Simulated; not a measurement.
## What other settings do to the phonons of PbO (model cell, started as layered BN type)

Wanted: the effect of changed and faulty phonon settings on PbO (model cell, started as layered BN type).

Method: DFT PBEsol, scalar-relativistic, plane waves, PAW; PAW set soft_1.

This is a report of a sequence of runs, with most program output left out.

The structure was built from a prototype and need not be the compound's stable phase.

### 1. Set-up

Symmetry: P6_3/mmc, No. 194, hexagonal system. The conventional cell has a = 4.239 Å, b = 4.239 Å, c = 5.243 Å, α = 90.00°, β = 90.00°, γ = 120.00°. Pb has 5 O at 2.45 to 2.62 Å nearest. O has 5 Pb at 2.45 to 2.62 Å nearest. Farther neighbours and most contacts between anions are not listed.

As a file:

```cif
data_structure
_symmetry_space_group_name_H-M 'P6_3/mmc'
_symmetry_Int_Tables_number 194
_cell_length_a 4.2393
_cell_length_b 4.2393
_cell_length_c 5.2432
_cell_angle_alpha 90.000
_cell_angle_beta 90.000
_cell_angle_gamma 120.000
_cell_volume 81.60
loop_
_atom_site_label
_atom_site_type_symbol
_atom_site_symmetry_multiplicity
_atom_site_Wyckoff_symbol
_atom_site_fract_x
_atom_site_fract_y
_atom_site_fract_z
_atom_site_occupancy
Pb1 Pb 2 c 0.33333 0.66667 0.25000 1
O1 O 2 d 0.66667 0.33333 0.25000 1
```

### 2. Zone-centre response

The cell comes from relaxations at this level that are not shown. The zone centre comes first: it holds the modes that light can see, as far as symmetry allows. The response to a homogeneous field gives the Born charges and the dielectric tensor, and its change with displacement the Raman tensors.

input.yaml

```yaml
crystal:
  lattice:
    - [4.2392552545, 2.9652e-06, 0.0]
    - [-2.1196301952, 3.671301261, 0.0]
    - [0.0, 0.0, 5.2432298645]
  atoms:
    - { symbol: Pb, position: [0.3333333333, 0.6666666667, 0.25] }
    - { symbol: Pb, position: [0.6666666667, 0.3333333333, 0.75] }
    - { symbol: O, position: [0.6666666667, 0.3333333333, 0.25] }
    - { symbol: O, position: [0.3333333333, 0.6666666667, 0.75] }
kpoints:
  mp_grid: { grid: [9, 9, 4] }
hamiltonian:
  xc: pbesol
  pseudopotentials: { kind: paw, paw: { folder: soft_1 }, xc_functional: pbe }
scf:
  occupations: { method: fixed }
output:
  eigenvalues: true
phonons:
  method: dfpt
  dielectric: true
  rigid_motions: translations
  raman: true
```

Started as:

```
dft run input.yaml --threads 4 --pin off --max-ram 10240MiB --backend cpu --events-out ev --progress --plain --runs-dir out
```

It took 8.5 min on 4 threads of Arm Neoverse V1, shared host; peak memory 2.6 GiB; 33 min of CPU time.

A gap read on the k-mesh alone can miss the band edges.

Numbers from this step:

```
gap on the k-mesh                                       : 1.197 eV
volume per atom                                         : 20.40 Å³
sum-rule residual before enforcement                    : 7.08e-5 eV/Å²
miss of the charge sum rule                             : 0.05778 e
estimated error of the dielectric tensor                : 0.04823
estimated error of the Born charges                     : 0.06863 e
point group                                             : 6/mmm
highest optical mode at the zone centre (no LO-TO term) : 247.4 cm⁻¹
lowest optical zone-centre mode                         : -205.0 cm⁻¹
mean high-frequency dielectric constant                 : 9.080
largest Born charge (third of the trace)                : 2.808 e
top of the zone-centre spectrum with the field          : 344.2 cm⁻¹
```

Without the LO-TO term. Patterns of degenerate modes are one choice out of their space. Modes at Γ, with each element's share of the kinetic energy (negative means imaginary):

| mode | frequency (cm⁻¹) | symmetry | Pb % | O % |
| --- | --- | --- | --- | --- |
| 1 | -205.0 | B1g | 3 | 97 |
| 2 | -127.5 | A2u | 7 | 93 |
| 3 | 0.0 | acoustic | 93 | 7 |
| 4 | 0.0 | acoustic | 93 | 7 |
| 5 | 0.0 | acoustic | 93 | 7 |
| 6 | 57.9 | E2g | 90 | 10 |
| 7 | 57.9 | E2g | 90 | 10 |
| 8 | 102.2 | B1g | 97 | 3 |
| 9 | 217.9 | E2g | 10 | 90 |
| 10 | 217.9 | E2g | 10 | 90 |
| 11 | 247.4 | E1u | 7 | 93 |
| 12 | 247.4 | E1u | 7 | 93 |

Displacements in mode 1 (-205.0 cm⁻¹), the largest set to 1:
```
Pb1  0.00  0.00  0.05
Pb2  0.00  0.00 -0.05
O3   0.00  0.00  1.00
O4   0.00  0.00 -1.00
```

Displacements in mode 6 (57.9 cm⁻¹), the largest set to 1:
```
Pb1 -0.01 -0.84  0.00
Pb2  0.01  0.84  0.00
O3  -0.01 -1.00  0.00
O4   0.01  1.00  0.00
```

Before it was imposed, the acoustic sum rule was missed by 7.1e-5 eV/Å² and the charge sum rule by 0.058 e. The charge miss is large and points to the mesh or the basis. The lowest optical mode is imaginary, 205.0i cm⁻¹, so the energy falls along it.

The log warns of the k mesh: “the force constants stand on the 9×9×4 k-mesh, whose period is 9.51 times the interband length at k = (0.3333, 0.3333, -0.5000), direct gap 1.197 eV, under 14: take them and everything formed from them as unconverged”.

### 3. Response at finite wavevector

Stability and thermal properties need the whole zone. Linear response on a 3×3×2 q mesh gives force constants as far as a supercell of that size would, and the tensors from the zone-centre run are typed in so that the long-range dipole term is interpolated apart.

input.yaml, the sections that differ from step 2:

```yaml
phonons:
  method: dfpt
  qmesh: [3, 3, 2]
  temperatures: { t_max: 1000, t_step: 50 }
  qpath:
    path:
      - [[0.0, 0.0, 0.0], [0.5, 0.0, 0.0], [0.33333333, 0.33333333, 0.0], [0.0, 0.0, 0.0], [0.0, 0.0, 0.5], [0.5, 0.0, 0.5], [0.33333333, 0.33333333, 0.5], [0.0, 0.0, 0.5]]
      - [[0.5, 0.0, 0.5], [0.5, 0.0, 0.0]]
      - [[0.33333333, 0.33333333, 0.5], [0.33333333, 0.33333333, 0.0]]
    npoints: 10
  non_analytic_term:
    high_frequency_dielectric_tensor: [[8.2793, 0.0, 0.0], [0.0, 8.2793, 0.0], [0.0, 0.0, 10.6815]]
    born_effective_charges:
      - { species: Pb, tensor: [[2.4159, 0.0, 0.0], [0.0, 2.4159, 0.0], [0.0, 0.0, 3.5918]] }
      - { species: Pb, tensor: [[2.4159, 0.0, 0.0], [0.0, 2.4159, 0.0], [0.0, 0.0, 3.5918]] }
      - { species: O, tensor: [[-2.4159, 0.0, 0.0], [0.0, -2.4159, 0.0], [0.0, 0.0, -3.5918]] }
      - { species: O, tensor: [[-2.4159, 0.0, 0.0], [0.0, -2.4159, 0.0], [0.0, 0.0, -3.5918]] }
    source: "zone-centre run at this cell"
# crystal, kpoints, hamiltonian, scf, output: as in step 2
```

The job ended after 3.9 min (4 threads; peak memory 1.4 GiB).

This step gave:

```
sum-rule residual before enforcement                    : 7.36e-5 eV/Å²
lowest frequency on the path                            : -205.0 cm⁻¹
highest frequency on the path or at a solved wavevector : 356.3 cm⁻¹
lowest mode on the q mesh (acoustic modes at Γ apart)   : -205.0 cm⁻¹
```

Frequencies (cm⁻¹) solved at each irreducible wavevector; negative means imaginary. Frequencies by wavevector, by row:

| q in reciprocal lattice units | star | mode 1 | mode 2 | mode 3 | mode 4 | mode 10 | mode 11 | mode 12 |
| --- | --- | --- | --- | --- | --- | --- | --- | --- |
| 0 0 0 | 1 | -205 | -127.5 | 0 | 0 | 217.9 | 247.4 | 247.4 |
| 0 0 -0.5 | 1 | 44.9 | 44.9 | 44.9 | 44.9 | 246.4 | 292.8 | 292.8 |
| 0 0.3333 0 | 6 | -190.3 | -110.1 | -58.6 | 29.1 | 172.2 | 276.8 | 313.6 |
| 0 0.3333 -0.5 | 6 | 37.9 | 37.9 | 47.7 | 47.7 | 232.6 | 342.3 | 342.3 |
| 0.3333 0.3333 0 | 2 | -178.9 | -147.9 | -147.9 | -94.3 | 107.7 | 314 | 314 |
| 0.3333 0.3333 -0.5 | 2 | -116.6 | -116.6 | 40.6 | 40.6 | 244.2 | 356.3 | 356.3 |

Symmetry leaves 6 wavevectors to solve. The lowest mode among them, the acoustic zeros apart, lies at Γ and is imaginary, 205.0i cm⁻¹, so the energy falls along it.

### 4. Test: a smaller cell

The change under test: a smaller cell. A smaller cell should stiffen most modes. Against the base run the input also has a 2×2×2 q mesh, its own field response in place of the typed tensors, a 10×10×4 k mesh and a cap on SCF iterations.

input.yaml

```yaml
crystal:
  lattice:
    - [4.0272924918, 2.8169e-06, 0.0]
    - [-2.0136486855, 3.4877361979, 0.0]
    - [0.0, 0.0, 4.9810683713]
  atoms:
    - { symbol: Pb, position: [0.3333333333, 0.6666666667, 0.25] }
    - { symbol: Pb, position: [0.6666666667, 0.3333333333, 0.75] }
    - { symbol: O, position: [0.6666666667, 0.3333333333, 0.25] }
    - { symbol: O, position: [0.3333333333, 0.6666666667, 0.75] }
kpoints:
  mp_grid: { grid: [10, 10, 4] }
hamiltonian:
  xc: pbesol
  pseudopotentials: { kind: paw, paw: { folder: soft_1 }, xc_functional: pbe }
scf:
  occupations: { method: fixed }
  max_iter: 60
output:
  eigenvalues: true
phonons:
  method: dfpt
  dielectric: true
  rigid_motions: translations
  qmesh: [2, 2, 2]
  temperatures: { t_max: 1000, t_step: 50 }
  qpath:
    path:
      - [[0.0, 0.0, 0.0], [0.5, 0.0, 0.0], [0.33333333, 0.33333333, 0.0], [0.0, 0.0, 0.0], [0.0, 0.0, 0.5], [0.5, 0.0, 0.5], [0.33333333, 0.33333333, 0.5], [0.0, 0.0, 0.5]]
      - [[0.5, 0.0, 0.5], [0.5, 0.0, 0.0]]
      - [[0.33333333, 0.33333333, 0.5], [0.33333333, 0.33333333, 0.0]]
    npoints: 10
```

It took 3.5 min on 4 threads; peak memory 1.3 GiB.

The run finished. A setting was moved off its sound value on purpose, so it serves as a test and not as the result.

The fault put into the input: a cell 5 % too short on each side.

### 5. Test: a typed displacement of 0.08 Å

The change under test: a typed displacement of 0.08 Å. A short step drowns in force noise and a long one picks up anharmonic terms. Against the base run the input also has finite displacements, to which this key belongs, in place of linear response, in the unit cell and no typed dielectric and Born tensors.

input.yaml

```yaml
crystal:
  lattice:
    - [4.2392552545, 2.9652e-06, 0.0]
    - [-2.1196301952, 3.671301261, 0.0]
    - [0.0, 0.0, 5.2432298645]
  atoms:
    - { symbol: Pb, position: [0.3333333333, 0.6666666667, 0.25] }
    - { symbol: Pb, position: [0.6666666667, 0.3333333333, 0.75] }
    - { symbol: O, position: [0.6666666667, 0.3333333333, 0.25] }
    - { symbol: O, position: [0.3333333333, 0.6666666667, 0.75] }
kpoints:
  mp_grid: { grid: [9, 9, 4] }
hamiltonian:
  xc: pbesol
  pseudopotentials: { kind: paw, paw: { folder: soft_1 }, xc_functional: pbe }
scf:
  occupations: { method: fixed }
output:
  eigenvalues: true
phonons:
  method: fd
  supercell: [1, 1, 1]
  amplitude: 0.08
```

It took 53 s on 4 threads; peak memory 0.63 GiB; 3.4 min of CPU time.

This step gave:

```
sum-rule residual before enforcement                    : 2.44e-4 eV/Å²
highest optical mode at the zone centre (no LO-TO term) : 247.5 cm⁻¹
lowest optical zone-centre mode                         : -204.9 cm⁻¹
```

Without the LO-TO term. Patterns of degenerate modes are one choice out of their space. Modes at Γ, with each element's share of the kinetic energy (negative means imaginary):

| mode | frequency (cm⁻¹) | symmetry | Pb % | O % |
| --- | --- | --- | --- | --- |
| 1 | -204.9 | B1g | 3 | 97 |
| 2 | -127.3 | A2u | 7 | 93 |
| 3 | 0.0 | acoustic | 93 | 7 |
| 4 | 0.0 | acoustic | 93 | 7 |
| 5 | 0.0 | acoustic | 93 | 7 |
| 6 | 58.0 | E2g | 90 | 10 |
| 7 | 58.0 | E2g | 90 | 10 |
| 8 | 102.2 | B1g | 97 | 3 |
| 9 | 217.9 | E2g | 10 | 90 |
| 10 | 217.9 | E2g | 10 | 90 |
| 11 | 247.5 | E1u | 7 | 93 |
| 12 | 247.5 | E1u | 7 | 93 |

With finite displacements and a typed displacement of 0.08 Å in place of linear response, the modes at Γ move by up to 0.1 cm⁻¹. The program judged the typed step too long and went on with 0.02 Å, as its log says.

### 6. Test: response accuracy high

The change under test: response accuracy high. The key sets when the response loops end. Against the base run the input also has a 2×2×2 q mesh, its own field response in place of the typed tensors and a 10×10×4 k mesh.

input.yaml, the sections that differ from step 5:

```yaml
kpoints:
  mp_grid: { grid: [10, 10, 4] }
phonons:
  method: dfpt
  dielectric: true
  rigid_motions: translations
  qmesh: [2, 2, 2]
  temperatures: { t_max: 1000, t_step: 50 }
  qpath:
    path:
      - [[0.0, 0.0, 0.0], [0.5, 0.0, 0.0], [0.33333333, 0.33333333, 0.0], [0.0, 0.0, 0.0], [0.0, 0.0, 0.5], [0.5, 0.0, 0.5], [0.33333333, 0.33333333, 0.5], [0.0, 0.0, 0.5]]
      - [[0.5, 0.0, 0.5], [0.5, 0.0, 0.0]]
      - [[0.33333333, 0.33333333, 0.5], [0.33333333, 0.33333333, 0.0]]
    npoints: 10
  response_accuracy: high
# crystal, hamiltonian, scf, output: as in step 5
```

It took 3.6 min on 4 threads; peak memory 1.3 GiB; 14 min of CPU time.

Numbers from this step:

```
gap on the k-mesh                                       : 1.278 eV
sum-rule residual before enforcement                    : 6.89e-5 eV/Å²
miss of the charge sum rule                             : 0.05353 e
estimated error of the dielectric tensor                : 0.04974
estimated error of the Born charges                     : 0.05030 e
highest frequency on the path or at a solved wavevector : 345.0 cm⁻¹
highest optical mode at the zone centre (no LO-TO term) : 247.4 cm⁻¹
lowest optical zone-centre mode                         : -205.0 cm⁻¹
mean high-frequency dielectric constant                 : 9.063
top of the zone-centre spectrum with the field          : 344.3 cm⁻¹
```

Frequencies (cm⁻¹) solved at each irreducible wavevector; negative means imaginary. Frequencies by wavevector, by row:

| q in reciprocal lattice units | star | mode 1 | mode 2 | mode 3 | mode 4 | mode 10 | mode 11 | mode 12 |
| --- | --- | --- | --- | --- | --- | --- | --- | --- |
| 0 0 0 | 1 | -205 | -127.5 | 0 | 0 | 217.9 | 247.4 | 247.4 |
| 0 0 -0.5 | 1 | 44.9 | 44.9 | 44.9 | 44.9 | 246.4 | 292.8 | 292.8 |
| 0 -0.5 0 | 3 | -179.3 | -117.1 | -116.2 | -24.3 | 130 | 282.7 | 302.6 |
| 0 -0.5 -0.5 | 3 | -15.5 | -15.5 | 46.1 | 46.1 | 232.2 | 345 | 345 |

Without the LO-TO term. Patterns of degenerate modes are one choice out of their space. The modes at Γ (shares of kinetic energy by element, %) (negative means imaginary):

(Unchanged from step 2.)

With response accuracy high the modes at Γ move by less than 0.1 cm⁻¹.

The log warns of the k mesh: “the force constants stand on the 10×10×4 k-mesh, whose period is 9.54 times the interband length at k = (0.3000, 0.3000, -0.5000), direct gap 1.278 eV, under 14: take them and everything formed from them as unconverged”.

### 7. Results

| Quantity | Value |
| --- | --- |
| highest optical mode at the zone centre (no LO-TO term), base | 247 cm⁻¹ |
| lowest optical zone-centre mode, base | -205 cm⁻¹ |
| highest optical mode at the zone centre (no LO-TO term), a typed displacement of 0.08 Å | 247 cm⁻¹ |
| lowest optical zone-centre mode, a typed displacement of 0.08 Å | -205 cm⁻¹ |
| highest optical mode at the zone centre (no LO-TO term), response accuracy high | 247 cm⁻¹ |
| lowest optical zone-centre mode, response accuracy high | -205 cm⁻¹ |

In words: Of the tests that ran, the largest move (215.5 cm⁻¹) comes with a smaller cell. With a smaller cell the modes at Γ move by up to 215.5 cm⁻¹, and the result is not to be trusted. With finite displacements and a typed displacement of 0.08 Å in place of linear response, the modes at Γ move by up to 0.1 cm⁻¹. The program judged the typed step too long and went on with 0.02 Å, as its log says. With response accuracy high the modes at Γ move by less than 0.1 cm⁻¹. The base run itself has imaginary modes: it ran to its end, but the structure is not a minimum. With the field response the log warns that the k mesh is coarse for the force constants too, so the frequencies may not be converged. The program warns that the interpolation holds no quadrupole term, so branches close to Γ can be off in this crystal. Spin-orbit coupling is left out, which can matter for the heavy elements here. The PAW files were made for PBE and serve the other functionals too. The starting cell was built on a prototype and not taken from a measurement, so the phase need not exist. These are harmonic frequencies at zero temperature: anharmonic shifts, linewidths and thermal expansion are left out.

[Logs are printed without paths, hosts, clocks, repeated set-up lines and the standing remarks that a program may print on its own settings, such as how far it seeks lower states.]

[Hosts, paths, dates, database ids (printed as entryN), source tags and the programs' standing remarks are cut or masked in the printed files.]
